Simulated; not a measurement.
# BeGa2 (built on the sites of a database entry of SrGa2): phonon inputs changed, part 2 of 2

Which inputs matter for the phonons of BeGa2 (built on the sites of a database entry of SrGa2), and which break the run?

DFT LDA, scalar-relativistic, plane waves, norm-conserving pseudopotentials.

So far, highest frequency on the path or at a solved wavevector (cm⁻¹): step 3 (response at finite wavevector) 235.

The structure was built from a prototype and need not be the compound's stable phase.

**4. Test: SCF threshold 1e-05 eV**

The change under test: SCF threshold 1e-05 eV. Left out, the threshold of a response run is 1e-10 eV or tighter, since second derivatives need a tighter ground state than energies do; the typed value is looser. Against the base run the input also has a cap on SCF iterations.

File input.yaml:

```yaml
crystal:
  lattice:
    - [4.4085804018, -3.75e-06, 0.0]
    - [-2.2042869533, 3.8179444975, 0.0]
    - [0.0, 0.0, 2.5559013397]
  atoms:
    - { symbol: Be, position: [0.0, 0.0, 0.0] }
    - { symbol: Ga, position: [0.3333333333, 0.6666666667, 0.5] }
    - { symbol: Ga, position: [0.6666666667, 0.3333333333, 0.5] }
kpoints:
  mp_grid: { grid: [12, 12, 16] }
hamiltonian:
  xc: lda
  pseudopotentials: { kind: nc }
scf:
  occupations: { method: methfessel_paxton, width: 0.2 }
  max_iter: 70
  convergence: { dr2_threshold: 1.0e-05 }
output:
  eigenvalues: true
phonons:
  method: dfpt
  qmesh: [2, 2, 2]
  temperatures: { t_max: 1000, t_step: 50 }
  qpath:
    path:
      - [[0.0, 0.0, 0.0], [0.5, 0.0, 0.0], [0.33333333, 0.33333333, 0.0], [0.0, 0.0, 0.0], [0.0, 0.0, 0.5], [0.5, 0.0, 0.5], [0.33333333, 0.33333333, 0.5], [0.0, 0.0, 0.5]]
      - [[0.5, 0.0, 0.5], [0.5, 0.0, 0.0]]
      - [[0.33333333, 0.33333333, 0.5], [0.33333333, 0.33333333, 0.0]]
    npoints: 10
```

Run with:

```bash
dft run input.yaml --threads 8 --pin off --max-ram 14336MiB --backend cpu --events-out ev --progress --plain --runs-dir out
```

What it wrote:

```text
Warning: phonons: the dynamical matrix that this run interpolates holds no multipole term above the dipole-dipole one, and a site of this crystal is no centre of inversion, so its interpolated transverse optical and acoustic branches and sound speeds can stay off near Gamma, and the density of states and the thermodynamics with them. What a run solves at a wave vector of phonons.qpoints, Gamma apart, where the deck admits one, is free of this, and under fd what a larger phonons.supercell samples
Engine: dft, aarch64-unknown-linux-gnu
Pseudopotentials: kind: nc
Pseudopotential: Be, nc, valence charge 4, recommended cutoff 1197.300995 eV (normal), Be.nc.paw (PseudoDojo's, or run here from an input of PseudoDojo's: the run reads no file of this project's for it)
Pseudopotential: Ga, nc, valence charge 13, recommended cutoff 1088.45545 eV (normal), Ga.nc.paw (PseudoDojo's, or run here from an input of PseudoDojo's: the run reads no file of this project's for it)
Functional definition: SPW92
  exchange = slater_x
  correlation = pw_c
Crystal: 3 atoms, lattice volume = 43.020 Å³
Basis set: ecut = 1197.300995 eV, 4011 PW (Γ), exchange–correlation on 100×100×60 points (8 copies of the dense FFT grid, shifted against one another)
Bands: 19, of which v1, the nominal top of the filled ones, is band 15 counted from 1 (14 counted from 0)
Symmetry: 24 space group operations
k-points: 171 of 2304
Non-local potential: Be, projectors of the file, l = 0: 2, l = 1: 2
Non-local potential: Ga, projectors of the file, l = 0: 2, l = 1: 2, l = 2: 2
Initial density: superposition of atomic densities (chi_scale 0.1, normalization cell, long waves kept (reshape's long-wave potential 0.00 eV rms))
Initial wavefunctions: pseudopotential atomic-orbital guess
Functional: x = slater, c = lda
SCF iter   1: F=—  HF=-4531.214599 eV  |F-HF|=—  |Δ(HF+E_count)|=         —  Δρ=3.30e-2  dr2=4.00e-1  ethr=3.10e-3  ⟨swp⟩=5.8  Hψ=15821  notcnv=0
preconditioner: auto → none  [metal: Δε(μ)=0.027 eV  Ē_g=14.952 eV  σ=0.200 eV  W_gap=0.12  n_scr=8 (ndim 8)  ℏωp=30.0 eV  f_vac=0.000  D(μ)=0.82/eV (n_scr^D=6)  sad-step TF]
SCF iter   2: F=—  HF=-4531.091993 eV  |F-HF|=—  |Δ(HF+E_count)|=   1.23e-1  S|Δr|=    0.00e0  Δρ=1.69e-2  dr2=1.14e-1  ethr=1.33e-3  ⟨swp⟩=1.1  Hψ=4627  notcnv=0
SCF iter   3: F=—  HF=-4531.054604 eV  |F-HF|=—  |Δ(HF+E_count)|=   3.74e-2  S|Δr|=    0.00e0  Δρ=2.90e-3  dr2=1.47e-3  ethr=3.80e-4  ⟨swp⟩=2.1  Hψ=5608  notcnv=0  defer=6
SCF iter   4: F=—  HF=-4531.054506 eV  |F-HF|=—  |Δ(HF+E_count)|=   9.82e-5  S|Δr|=    0.00e0  Δρ=8.45e-4  dr2=9.25e-4  ethr=4.91e-6  ⟨swp⟩=2.5  Hψ=5778  notcnv=0  defer=6
SCF iter   5: F=—  HF=-4531.054202 eV  |F-HF|=—  |Δ(HF+E_count)|=   3.04e-4  S|Δr|=    0.00e0  Δρ=2.58e-4  dr2=9.72e-6  ethr=3.08e-6  ⟨swp⟩=2.0  Hψ=3820  notcnv=0  defer=8
SCF iter   6: F=-4531.054197 eV  HF=-4531.054198 eV  |F-HF|=2.66e-7  |Δ(HF+E_count)|=   4.56e-6  S|Δr|=    0.00e0  Δρ=5.48e-5  dr2=3.63e-7  ethr=3.24e-8  ⟨swp⟩=11.5  Hψ=31477  notcnv=0
SCF 1 converged in 6 iterations: F = -4531.054197 eV  dr2 = 3.63e-7
[...]
SCF 2 converged in 2 iterations: F = -4531.054197 eV  dr2 = 2.07e-8
phonons: the bands overlap, so this run is a metal and interpolates without the dipole-dipole term. If the crystal is really an insulator or semiconductor, its LO-TO splitting is missing
NSCF: frozen V_eff on 171 k-points
WARN: eigensolver did not converge in 12 slots of this pass, the one above among them; of largest residual over every band (k=155): 1 band(s) unlocked (lowest unlocked band 18, counted from 0; max residual 2.81e-4 eV among the unlocked bands, 2.81e-4 eV over every band); of lowest unlocked band (k=57): band 18
NSCF: frozen V_eff on 666 k-points
DFPT response loops at q = (0, 0, 0) (fractional): preconditioner auto → Kerker (q_TF=auto, 2.569 Å⁻¹) (partly filled bands, converged f_vac=0.000); β = 1.00, the filter's whole step (`scf.mixing.beta` (0.50) is not read by the response loops under this deck's `scf.mixing.preconditioner`; to damp them name `kerker` or `kerker_dos`, under which they read `scf.mixing.beta`, and type it under 1.00, their step now; both keys bind the ground state too); Broyden in place of MSR1
NSCF: frozen V_eff on 1332 k-points
DFPT response loops at q = (0, 0, -0.5) (fractional): mixed as the last ones told, above
NSCF: frozen V_eff on 1332 k-points
DFPT response loops at q = (0, -0.5, 0) (fractional): mixed as the last ones told, above
NSCF: frozen V_eff on 1332 k-points
DFPT response loops at q = (0, -0.5, -0.5) (fractional): mixed as the last ones told, above
```

Elapsed: 4.7 min, on 8 threads of Arm Neoverse V2, shared host; peak memory 4.7 GiB.

The run was cut off at the time limit after its SCF cycle had converged; no result of it is taken.

The program's message: “Warning: phonons: th”

The fault put into the input: an SCF threshold too loose for phonons.

**5. Test: symmetry off**

The change under test: symmetry off. The result should not change, only the cost. Against the base run the input also has no q mesh.

input.yaml, the sections that differ from step 4:

```yaml
crystal:
  lattice:
    - [4.4085804018, -3.75e-06, 0.0]
    - [-2.2042869533, 3.8179444975, 0.0]
    - [0.0, 0.0, 2.5559013397]
  atoms:
    - { symbol: Be, position: [0.0, 0.0, 0.0] }
    - { symbol: Ga, position: [0.3333333333, 0.6666666667, 0.5] }
    - { symbol: Ga, position: [0.6666666667, 0.3333333333, 0.5] }
  symmetry: { detect: false }
scf:
  occupations: { method: methfessel_paxton, width: 0.2 }
phonons:
  method: dfpt
# kpoints, hamiltonian, output: as in step 4
```

What it wrote:

```text
Engine: dft, aarch64-unknown-linux-gnu
Pseudopotentials: kind: nc
Pseudopotential: Be, nc, valence charge 4, recommended cutoff 1197.300995 eV (normal), Be.nc.paw (PseudoDojo's, or run here from an input of PseudoDojo's: the run reads no file of this project's for it)
Pseudopotential: Ga, nc, valence charge 13, recommended cutoff 1088.45545 eV (normal), Ga.nc.paw (PseudoDojo's, or run here from an input of PseudoDojo's: the run reads no file of this project's for it)
Functional definition: SPW92
  exchange = slater_x
  correlation = pw_c
Crystal: 3 atoms, lattice volume = 43.020 Å³
Basis set: ecut = 1197.300995 eV, 4011 PW (Γ), exchange–correlation on 100×100×60 points (8 copies of the dense FFT grid, shifted against one another)
Bands: 19, of which v1, the nominal top of the filled ones, is band 15 counted from 1 (14 counted from 0)
Symmetry: 1 space group operations
k-points: 1156 of 2304 (time reversal used)
Non-local potential: Be, projectors of the file, l = 0: 2, l = 1: 2
Non-local potential: Ga, projectors of the file, l = 0: 2, l = 1: 2, l = 2: 2
Initial density: superposition of atomic densities (chi_scale 0.1, normalization cell, long waves kept (reshape's long-wave potential 0.00 eV rms))
Initial wavefunctions: pseudopotential atomic-orbital guess
Functional: x = slater, c = lda
SCF iter   1: F=—  HF=-4531.214541 eV  |F-HF|=—  |Δ(HF+E_count)|=         —  Δρ=3.30e-2  dr2=4.00e-1  ethr=3.10e-3  ⟨swp⟩=5.9  Hψ=107580  notcnv=0
preconditioner: auto → none  [metal: Δε(μ)=0.027 eV  Ē_g=14.952 eV  σ=0.200 eV  W_gap=0.12  n_scr=8 (ndim 8)  ℏωp=30.0 eV  f_vac=0.000  D(μ)=0.82/eV (n_scr^D=6)  sad-step TF]
SCF iter   2: F=—  HF=-4531.091958 eV  |F-HF|=—  |Δ(HF+E_count)|=   1.23e-1  S|Δr|=    0.00e0  Δρ=1.69e-2  dr2=1.14e-1  ethr=1.33e-3  ⟨swp⟩=1.1  Hψ=31273  notcnv=0
SCF iter   3: F=—  HF=-4531.054570 eV  |F-HF|=—  |Δ(HF+E_count)|=   3.74e-2  S|Δr|=    0.00e0  Δρ=2.90e-3  dr2=1.48e-3  ethr=3.80e-4  ⟨swp⟩=2.1  Hψ=37975  notcnv=0  defer=14
SCF iter   4: F=—  HF=-4531.054527 eV  |F-HF|=—  |Δ(HF+E_count)|=   4.30e-5  S|Δr|=    0.00e0  Δρ=8.47e-4  dr2=9.32e-4  ethr=4.93e-6  ⟨swp⟩=2.5  Hψ=38870  notcnv=0  defer=11
SCF iter   5: F=—  HF=-4531.054220 eV  |F-HF|=—  |Δ(HF+E_count)|=   3.07e-4  S|Δr|=    0.00e0  Δρ=2.58e-4  dr2=9.72e-6  ethr=3.11e-6  ⟨swp⟩=2.0  Hψ=25863  notcnv=0  defer=11
SCF iter   6: F=—  HF=-4531.054215 eV  |F-HF|=—  |Δ(HF+E_count)|=   5.24e-6  S|Δr|=    0.00e0  Δρ=5.49e-5  dr2=3.73e-7  ethr=3.24e-8  ⟨swp⟩=2.1  Hψ=35815  notcnv=0  defer=11
SCF iter   7: F=—  HF=-4531.054197 eV  |F-HF|=—  |Δ(HF+E_count)|=   1.71e-5  S|Δr|=    0.00e0  Δρ=7.15e-6  dr2=5.49e-9  ethr=1.24e-9  ⟨swp⟩=2.0  Hψ=36524  notcnv=0  defer=41
SCF iter   8: F=—  HF=-4531.054197 eV  |F-HF|=—  |Δ(HF+E_count)|=   2.53e-9  S|Δr|=    0.00e0  Δρ=8.24e-7  dr2=2.94e-10  ethr=1.83e-11  ⟨swp⟩=2.0  Hψ=35979  notcnv=0  defer=41
SCF iter   9: F=-4531.054197 eV  HF=-4531.054197 eV  |F-HF|=8.19e-12  |Δ(HF+E_count)|=  9.46e-11  S|Δr|=    0.00e0  Δρ=1.87e-7  dr2=7.82e-12  ethr=1.00e-12  ⟨swp⟩=4.8  Hψ=125816  notcnv=0
SCF 1 converged in 9 iterations: F = -4531.054197 eV  dr2 = 7.82e-12
DFPT response loops at Γ: preconditioner auto → Kerker (q_TF=auto, 2.569 Å⁻¹) (partly filled bands, converged f_vac=0.000); β = 1.00, the filter's whole step (`scf.mixing.beta` (0.50) is not read by the response loops under this deck's `scf.mixing.preconditioner`; to damp them name `kerker` or `kerker_dos`, under which they read `scf.mixing.beta`, and type it under 1.00, their step now; both keys bind the ground state too); Broyden in place of MSR1
```

It took 4.4 min on 8 threads; peak memory 8.6 GiB.

The run was cut off at the time limit after its SCF cycle had converged; no result of it is taken.

The program's message: “Warning: RAYON_NUM_THREADS=8”

**6. Outcome**

| Item | Value |
| --- | --- |
| highest optical mode at the zone centre (no LO-TO term), base | 193 cm⁻¹ |
| lowest optical zone-centre mode, base | -58.6 cm⁻¹ |

In words: With SCF threshold 1e-05 eV the run was stopped at its time limit after 280 s, which says nothing on the setting. With symmetry off the run was stopped at its time limit after 266 s, which says nothing on the setting. The base run itself has imaginary modes: it ran to its end, but the structure is not a minimum. The q mesh stands for a supercell only 5.1 Å across, so branches between the solved wavevectors are rough. With no gap, or one that is small against the smearing, the frequencies hang on the k mesh and the smearing, most of all near Kohn anomalies. A phonon run warned that its eigensolver left some bands unconverged in a pass. The starting cell was built on a prototype and not taken from a measurement, so the phase need not exist. These are harmonic frequencies at zero temperature: anharmonic shifts, linewidths and thermal expansion are left out.

[Logs are printed without paths, hosts, clocks, repeated set-up lines and the standing remarks that a program may print on its own settings, such as how far it seeks lower states.]

[Hosts, paths, dates, database ids (printed as entryN), source tags and the programs' standing remarks are cut or masked in the printed files.]
